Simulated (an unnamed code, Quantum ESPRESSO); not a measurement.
# PrAl (Pm-3m): phonons and their coupling to the electrons

Wanted: the coupling constant λ of PrAl (Pm-3m) at ambient pressure.

Calculated with Quantum ESPRESSO 7.5; DFT PBEsol, scalar-relativistic, plane waves, PseudoDojo norm-conserving, 4f in core pseudopotentials.

Most raw output is cut from this account.

## (1) The starting structure

The structure is cubic, space group Pm-3m (No. 221). The conventional cell has a = 3.760 Å, b = 3.760 Å, c = 3.760 Å, α = 90.00°, β = 90.00°, γ = 90.00°. Pr has 8 Al at 3.26 Å nearest. Nearest to Al lie 8 Pr at 3.26 Å. Farther neighbours are not listed.

## (2) A first look

A cheap run with smearing and empty bands tells whether the crystal has a gap, which decides between fixed occupations and smearing later on.

File probe.in:

```
&control
   calculation = 'scf'
   prefix = 'x'
   outdir = './tmp'
   pseudo_dir = './pseudo'
   tprnfor = .true.
   tstress = .true.
   verbosity = 'high'
/
&system
   ibrav = 1
   celldm(1) = 7.10463983
   nat = 2
   ntyp = 2
   ecutwfc = 44.0
   input_dft = 'pbesol'
   occupations = 'smearing'
   smearing = 'gaussian'
   degauss = 0.01
/
&electrons
   conv_thr = 1.0d-07
   mixing_beta = 0.7
   electron_maxstep = 100
/
ATOMIC_SPECIES
 Pr    140.9077  Pr.upf
 Al     26.9815  Al.upf
ATOMIC_POSITIONS crystal
 Pr     0.500000000   0.500000000   0.500000000
 Al     0.000000000   0.000000000   0.000000000
K_POINTS automatic
 6 6 6 0 0 0
```

On the command line:

```bash
$ OMP_NUM_THREADS=1 mpirun -n 4 pw.x -nk 4 -in probe.in > probe.out
```

It took 1.6 s on 4 MPI ranks of Arm Neoverse V2, shared host.

Read from the output:

```yaml
volume_per_atom: 26.57 Å³
pressure: -2.361 GPa
gap_on_the_k_mesh: 0 eV
```

No gap opens on this mesh, so smearing is kept; the start stands at -2.4 GPa.

## (3) Relaxing the cell and atoms

Frequencies change by per cents with a per cent of volume, so the structure is first brought to rest at this level of theory.

File relax.in:

```
&control
   calculation = 'vc-relax'
   prefix = 'x'
   outdir = './tmp'
   pseudo_dir = './pseudo'
   tprnfor = .true.
   tstress = .true.
   forc_conv_thr = 2.0d-05
   etot_conv_thr = 1.0d-07
   nstep = 40
/
&system
   ibrav = 1
   celldm(1) = 7.10463983
   nat = 2
   ntyp = 2
   ecutwfc = 44.0
   input_dft = 'pbesol'
   occupations = 'smearing'
   smearing = 'mv'
   degauss = 0.02
/
&electrons
   conv_thr = 1.0d-11
   mixing_beta = 0.7
   electron_maxstep = 100
/
&ions
/
&cell
   press_conv_thr = 0.1
/
ATOMIC_SPECIES
 Pr    140.9077  Pr.upf
 Al     26.9815  Al.upf
ATOMIC_POSITIONS crystal
 Pr     0.500000000   0.500000000   0.500000000
 Al     0.000000000   0.000000000   0.000000000
K_POINTS automatic
 8 8 8 0 0 0
```

On the command line:

```bash
$ OMP_NUM_THREADS=1 mpirun -n 4 pw.x -nk 4 -in relax.in > relax.out
```

It took 11 s on 4 MPI ranks; 45 s of CPU time.

Relaxation path:

```
step  energy less that of the first step (eV)  largest force (eV/Å)  pressure (GPa)  volume (Å³)
   1                                   0.0000                0.0000           -2.35        53.14
   2                                  -0.0081                0.0000           -1.73        52.51
   3                                  -0.0154                0.0000           -0.74        51.56
   4                                  -0.0169                0.0000            0.03        50.88
   5                                  -0.0169                0.0000            0.00        50.91
   6                                  -0.0169                0.0000            0.00        50.91
   7                                  -0.0167                0.0000           -0.01        50.91
```

```
conventional cell, symmetrised  before  after  change
                         a (Å)   3.760  3.706  -1.4 %
                         b (Å)   3.760  3.706  -1.4 %
                         c (Å)   3.760  3.706  -1.4 %
              volume (Å³/atom)   26.57  25.45  -4.2 %
```

Final coordinates:

```
CELL_PARAMETERS angstrom
3.70622 0.00000 0.00000
0.00000 3.70622 0.00000
0.00000 0.00000 3.70622
ATOMIC_POSITIONS crystal
Pr 0.50000 0.50000 0.50000
Al 0.00000 0.00000 0.00000
```

The last row of the table of steps is pw.x's closing run on a basis chosen anew for the final cell, so its energy can jump.

This step gave:

```yaml
volume_per_atom: 25.45 Å³
pressure: -0.015 GPa
```

The volume changes by -4.2 % from the cell with which this run began.

## (4) Self-consistent run for the response

The response is built on this ground state, so it is converged far tighter than an energy would need. Smearing stays on, as the first look found no gap above 0.3 eV.

File scf.in:

```
&control
   calculation = 'scf'
   prefix = 'x'
   outdir = './tmp'
   pseudo_dir = './pseudo'
   tprnfor = .true.
   tstress = .true.
/
&system
   ibrav = 1
   celldm(1) = 7.00374266
   nat = 2
   ntyp = 2
   ecutwfc = 44.0
   input_dft = 'pbesol'
   occupations = 'smearing'
   smearing = 'mv'
   degauss = 0.02
/
&electrons
   conv_thr = 1.0d-12
   mixing_beta = 0.7
   electron_maxstep = 100
/
ATOMIC_SPECIES
 Pr    140.9077  Pr.upf
 Al     26.9815  Al.upf
ATOMIC_POSITIONS crystal
 Pr     0.500000000   0.500000000   0.500000000
 Al     0.000000000   0.000000000   0.000000000
K_POINTS automatic
 8 8 8 0 0 0
```

On the command line:

```bash
$ OMP_NUM_THREADS=1 mpirun -n 4 pw.x -nk 4 -in scf.in > scf.out
```

Wall time 2.8 s (4 MPI ranks).

The cell stands at -0.015 GPa, close enough for phonons.

## (5) Levels on a dense mesh

The coupling is a sum over pairs of states at the Fermi level and needs a much denser mesh than the density does.

scf_fit.in, as its differences from scf.in of step 4:

```diff
@@ -18,5 +18,6 @@
    degauss = 0.02
+   la2F = .true.
 /
 &electrons
-   conv_thr = 1.0d-12
+   conv_thr = 1.0d-10
    mixing_beta = 0.7
@@ -31,2 +32,2 @@
 K_POINTS automatic
- 8 8 8 0 0 0
+ 16 16 16 0 0 0
```

On the command line:

```bash
$ OMP_NUM_THREADS=1 mpirun -n 4 pw.x -nk 4 -in scf_fit.in > scf_fit.out
```

The job ended after 9.6 s (4 MPI ranks).

Numbers from this step:

- pressure: -0.009 GPa

## (6) Ground state

The run on the dense mesh left its levels for the electron-phonon sums; ph.x needs the ground state on the coarse mesh, so pw.x runs once more in the same folder.

scf.in is that of step 4.

On the command line:

```bash
$ OMP_NUM_THREADS=1 mpirun -n 4 pw.x -nk 4 -in scf.in > scf.out
```

Elapsed: 2.8 s, on 4 MPI ranks.

Read from the output:

```
pressure : -0.015 GPa
```

## (7) Phonons on a q mesh

Linear response treats each wavevector in the unit cell, with no supercell; the 2×2×2 mesh fixes the range of the force constants to be had. The change of the potential is kept for the electron-phonon matrix elements.

File ph.in:

```
phonons
&inputph
   prefix = 'x'
   outdir = './tmp'
   fildyn = 'x.dyn'
   tr2_ph = 1.0d-18
   alpha_mix(1) = 0.4
   nmix_ph = 8
   ldisp = .true.
   nq1 = 2
   nq2 = 2
   nq3 = 2
   electron_phonon = 'interpolated'
   fildvscf = 'dvscf'
   el_ph_sigma = 0.005
   el_ph_nsigma = 10
/
```

On the command line:

```bash
$ OMP_NUM_THREADS=1 mpirun -n 4 ph.x -nk 4 -in ph.in > ph.out
```

Run time: 2.5 min. Hardware: 4 MPI ranks; 9.9 min of CPU time.

This step gave:

| Property | Result |
| --- | --- |
| largest acoustic frequency at the zone centre before the sum rule | -4.62 cm⁻¹ |
| highest optical zone-centre mode (no LO-TO term) | 203.8 cm⁻¹ |
| lowest optical zone-centre mode | 203.8 cm⁻¹ |
| lowest mode on the q mesh (acoustic ones at the zone centre apart) | 13.75 cm⁻¹ |

Frequencies (cm⁻¹) at each irreducible wavevector; negative means imaginary. Frequencies by wavevector:

```
 q (fractions)  star  mode 1  mode 2  mode 3  mode 4  mode 5  mode 6
         0 0 0     1   -4.62   -4.62   -4.62   203.8   203.8   203.8
      0 0 -0.5     3   81.75   81.75   126.7   202.5   202.5   205.8
   0 -0.5 -0.5     3   13.75   13.75   56.45   219.8   249.1   249.1
-0.5 -0.5 -0.5     1   130.8   130.8   130.8   235.2   235.2   235.2
```

Couplings of single modes at a Gaussian broadening of 0.02 Ry, as ph.x prints them; it sets λ to zero for modes under 20 cm⁻¹. Mode couplings:

```
 q (fractions)  mode  frequency (cm⁻¹)        λ  linewidth γ (GHz)
      0 0 -0.5     1             81.75    0.091               2.51
      0 0 -0.5     2             81.75    0.091               2.51
      0 0 -0.5     3             126.7   0.0855               5.66
      0 0 -0.5     4             202.5   0.0126               2.13
      0 0 -0.5     5             202.5   0.0126               2.13
      0 0 -0.5     6             205.8   0.0687              11.99
   0 -0.5 -0.5     1             13.75        0               4.96
   0 -0.5 -0.5     2             13.75        0               4.96
   0 -0.5 -0.5     3             56.45   0.0555               0.73
   0 -0.5 -0.5     4             219.8  4.00e-4               0.08
   0 -0.5 -0.5     5             249.1   0.0149               3.81
   0 -0.5 -0.5     6             249.1   0.0149               3.81
-0.5 -0.5 -0.5     1             130.8   0.0223               1.57
-0.5 -0.5 -0.5     2             130.8   0.0206               1.45
-0.5 -0.5 -0.5     3             130.8   0.0239               1.69
-0.5 -0.5 -0.5     4             235.2   0.0413               9.43
-0.5 -0.5 -0.5     5             235.2   0.0412                9.4
-0.5 -0.5 -0.5     6             235.2   0.0411               9.37
```

Optical modes; normalised displacements of the dynamical-matrix file. The modes at Γ (shares of kinetic energy by element, %):

```
mode  frequency (cm⁻¹)  symmetry  Pr %  Al %
   1             203.8       T1u    16    84
   2             203.8       T1u    16    84
   3             203.8       T1u    16    84
```

Displacements in mode 2 (203.8 cm⁻¹), the largest set to 1:
```
Pr1  0.19 -0.06  0.00
Al2 -1.00  0.30  0.00
```

The acoustic modes at Γ come out as far as 4.6 cm⁻¹ from zero, where they should vanish, a small numerical error.

## (8) Force constants in real space

The dynamical matrices of the mesh are Fourier-transformed to force constants in real space.

File q2r.in:

```
&input
   fildyn = 'x.dyn'
   zasr = 'crystal'
   flfrc = 'x.fc'
   la2F = .true.
/
```

On the command line:

```bash
$ q2r.x < q2r.in > q2r.out
```

Elapsed: 0.49 s, on 1 thread.

## (9) Dispersion

From the force constants any wavevector is cheap; points of the mesh come back as solved, but for the sum rule and, in polar crystals, the LO-TO term at Γ; the rest is interpolation.

File matdyn.in:

```
&input
   asr = 'crystal'
   flfrc = 'x.fc'
   flfrq = 'x.freq'
   flvec = 'x.modes'
   q_in_band_form = .true.
   q_in_cryst_coord = .true.
/
8
  0.0000000   0.0000000   0.0000000  12  ! GAMMA
  0.0000000   0.5000000   0.0000000  12  ! X
  0.5000000   0.5000000   0.0000000  12  ! M
  0.0000000   0.0000000   0.0000000  12  ! GAMMA
  0.5000000   0.5000000   0.5000000  12  ! R
  0.0000000   0.5000000   0.0000000   1  ! X
  0.5000000   0.5000000   0.5000000  12  ! R
  0.5000000   0.5000000   0.0000000   1  ! M
```

On the command line:

```bash
$ matdyn.x -in matdyn.in > matdyn.out
```

Wall time 0.48 s (1 thread).

Numbers from this step:

```yaml
lowest_frequency_on_the_path: 0 cm⁻¹
mean_frequency: 147.3 cm⁻¹
debye_temperature_second_moment: 309 K
logarithmic_mean_frequency: 121.8 cm⁻¹
```

Matdyn.x, sum rule crystal. The phonon branches at the labelled points (cm⁻¹):

```
    point  branch 1  branch 2  branch 3  branch 4  branch 5  branch 6
        Γ         0         0         0       204       204       204
  halfway        58        58        87       203       203       206
        X        82        82       127       202       202       206
  halfway        52        70        79       211       230       231
        M        14        14        56       220       249       249
  halfway        17        65       102       205       207       228
        Γ         0         0         0       204       204       204
  halfway        74        74        78       222       224       224
        R       131       131       131       235       235       235
  halfway        49        86       105       218       236       239
        X        82        82       127       202       202       206
jump to R       131       131       131       235       235       235
  halfway        90        90       101       228       243       243
        M        14        14        56       220       249       249
```

Lowest modes at the softest wavevector of the mesh; phase exp(i q.(R + tau)). The modes at q = (0.500, 0.000, 0.500) (shares of kinetic energy by element, %):

```
mode  frequency (cm⁻¹)  Pr %  Al %
   1              13.8    72    28
   2              13.8    72    28
   3              56.5   100     0
   4             219.8     0   100
   5             249.1    28    72
   6             249.1    28    72
```

Displacements in mode 1 (13.8 cm⁻¹), the largest set to 1, in the home cell:
```
Pr1  0.00  0.00 -0.71
Al2 -1.00  0.00  0.00
```

Displacements in mode 4 (219.8 cm⁻¹), the largest set to 1, in the home cell:
```
Pr1 0.00 0.00 0.00
Al2 0.00 1.00 0.00
```

Force constants by pair (phonopy on the run's constants); pairs near half the supercell's span include their periodic images. Pair force constants, by row:

```
atom  neighbour  distance (Å)  third of the trace (eV/Å²)  along the pair's line (eV/Å²)
 Pr1     itself             0                       5.898                              –
 Pr1         Al          3.21                     -0.4322                         -2.002
 Pr1         Pr         3.706                      -0.858                         -2.889
 Pr1         Pr         5.241                      0.0868                         0.2941
 Pr1         Pr         6.419                     -0.1264                        -0.1264
 Al2     itself             0                       4.374                              –
 Al2         Pr          3.21                     -0.4322                         -2.002
 Al2         Al         3.706                     -0.3106                        -0.2769
 Al2         Al         5.241                      0.0329                        -0.0064
 Al2         Al         6.419                     -0.0832                        -0.0832
```

Harmonic mean-square displacement, third of the trace. Mean-square displacements:

```
T (K)  Pr1 U_eq (Å²)  Al2 U_eq (Å²)
    0        0.00178        0.00393
  100         0.0056         0.0083
  300        0.01606        0.02144
  600        0.03198        0.04215
```

Mode patterns, pair constants, displacements and means over the zone were worked out by phonopy from the force constants of q2r.x.

All branches are real along the path.

## (10) Density of states

Sums over the zone need many more wavevectors than were solved, so the interpolation is sampled on a dense mesh.

File matdyn.in:

```
&input
   asr = 'crystal'
   flfrc = 'x.fc'
   dos = .true.
   fldos = 'x.dos'
   nk1 = 12
   nk2 = 12
   nk3 = 12
   deltaE = 1.0
   la2F = .true.
/
```

On the command line:

```bash
$ matdyn.x -in matdyn.in > matdyn.out
```

Wall time 5.5 s (1 thread).

This step gave:

| Item | Value |
| --- | --- |
| share of modes beyond 3i cm⁻¹ on the dense interpolated mesh | 0 |
| zero-point energy per atom | 27.37 meV |
| heat capacity at 300 K | 23.69 J/(mol atoms K) |
| vibrational entropy at 300 K | 38.93 J/(mol atoms K) |

The phonon density of states has structure finer than the step of the table below, so its rows give means over 5 cm⁻¹, whole bins alone (the curve runs from 0 to 250 cm⁻¹). Peaks (cm⁻¹: height): total 43.0: 0.0399, 68.0: 0.0486, 93.0: 0.0526, 207.0: 0.0783, 241.0: 0.0991; Al 207.0: 0.0737, 241.0: 0.0812; Pr 43.0: 0.033, 68.0: 0.0442, 93.0: 0.0482, 241.0: 0.0179.

Tetrahedra. Phonon density of states against wavenumber; means over each step; values in 1/cm⁻¹/cell:

```
wavenumber (cm⁻¹)    total       Al       Pr
                5   7.2e-5   1.1e-5   6.1e-5
               10   5.4e-4   8.7e-5   4.5e-4
               15  0.00156   2.7e-4  0.00129
               20  0.00489  0.00100  0.00389
               25   0.0116  0.00238  0.00918
               30   0.0164  0.00341   0.0130
               35   0.0213  0.00432   0.0170
               40   0.0286  0.00532   0.0233
               45   0.0357  0.00608   0.0296
               50   0.0289  0.00467   0.0243
               55   0.0257  0.00385   0.0219
               60   0.0292  0.00373   0.0255
               65   0.0426  0.00429   0.0383
               70   0.0455  0.00417   0.0414
               75   0.0427  0.00402   0.0387
               80   0.0430  0.00415   0.0389
               85   0.0354  0.00387   0.0315
               90   0.0387  0.00372   0.0350
               95   0.0483  0.00366   0.0446
              100   0.0373  0.00245   0.0349
              105   0.0237  0.00151   0.0222
              110   0.0158   8.9e-4   0.0149
              115   0.0110   5.1e-4   0.0105
              120  0.00773   2.4e-4  0.00749
              125  0.00332   5.8e-5  0.00326
              130   3.7e-4   2.0e-6   3.7e-4
              135        0        0        0
              140        0        0        0
              145        0        0        0
              150        0        0        0
              155        0        0        0
              160        0        0        0
              165        0        0        0
              170        0        0        0
              175        0        0        0
              180        0        0        0
              185        0        0        0
              190        0        0        0
              195  0.00417  0.00405   1.2e-4
              200   0.0276   0.0267   9.6e-4
              205   0.0673   0.0636  0.00367
              210   0.0721   0.0680  0.00411
              215   0.0747   0.0697  0.00503
              220   0.0681   0.0623  0.00582
              225   0.0571   0.0500  0.00712
              230   0.0545   0.0460  0.00848
              235   0.0621   0.0511   0.0110
              240   0.0787   0.0644   0.0144
              245   0.0305   0.0233  0.00718
```

Harmonic thermodynamic functions per atom, summed over the density of states scaled to three modes an atom; melting is ignored. Thermodynamic functions:

```
T (K)  F_vib (meV/atom)  S (J/mol-atom/K)  C_V (J/mol-atom/K)
    0             27.37                 0                   0
   50             26.15             6.558               9.616
  100             20.32             15.73                  17
  200             -3.66             29.58               22.29
  300            -39.45             38.93               23.69
  400            -83.53             45.83               24.22
  500            -133.9             51.27               24.48
  600            -189.5             55.74               24.62
  700            -249.3             59.55                24.7
  800            -312.7             62.85               24.76
  900            -379.4             65.77                24.8
 1000            -448.9             68.38               24.83
```

At 300 K the heat capacity has reached 95 % of the Dulong-Petit value.

[end of part 1 of 2]

[Host names and launcher messages were left out of these logs when they were recorded.]

[Logs are printed without paths, hosts, clocks, repeated set-up lines and the standing remarks that a program may print on its own settings, such as how far it seeks lower states.]

[Hosts, paths, dates, database ids (printed as entryN), source tags and the programs' standing remarks are cut or masked in the printed files.]
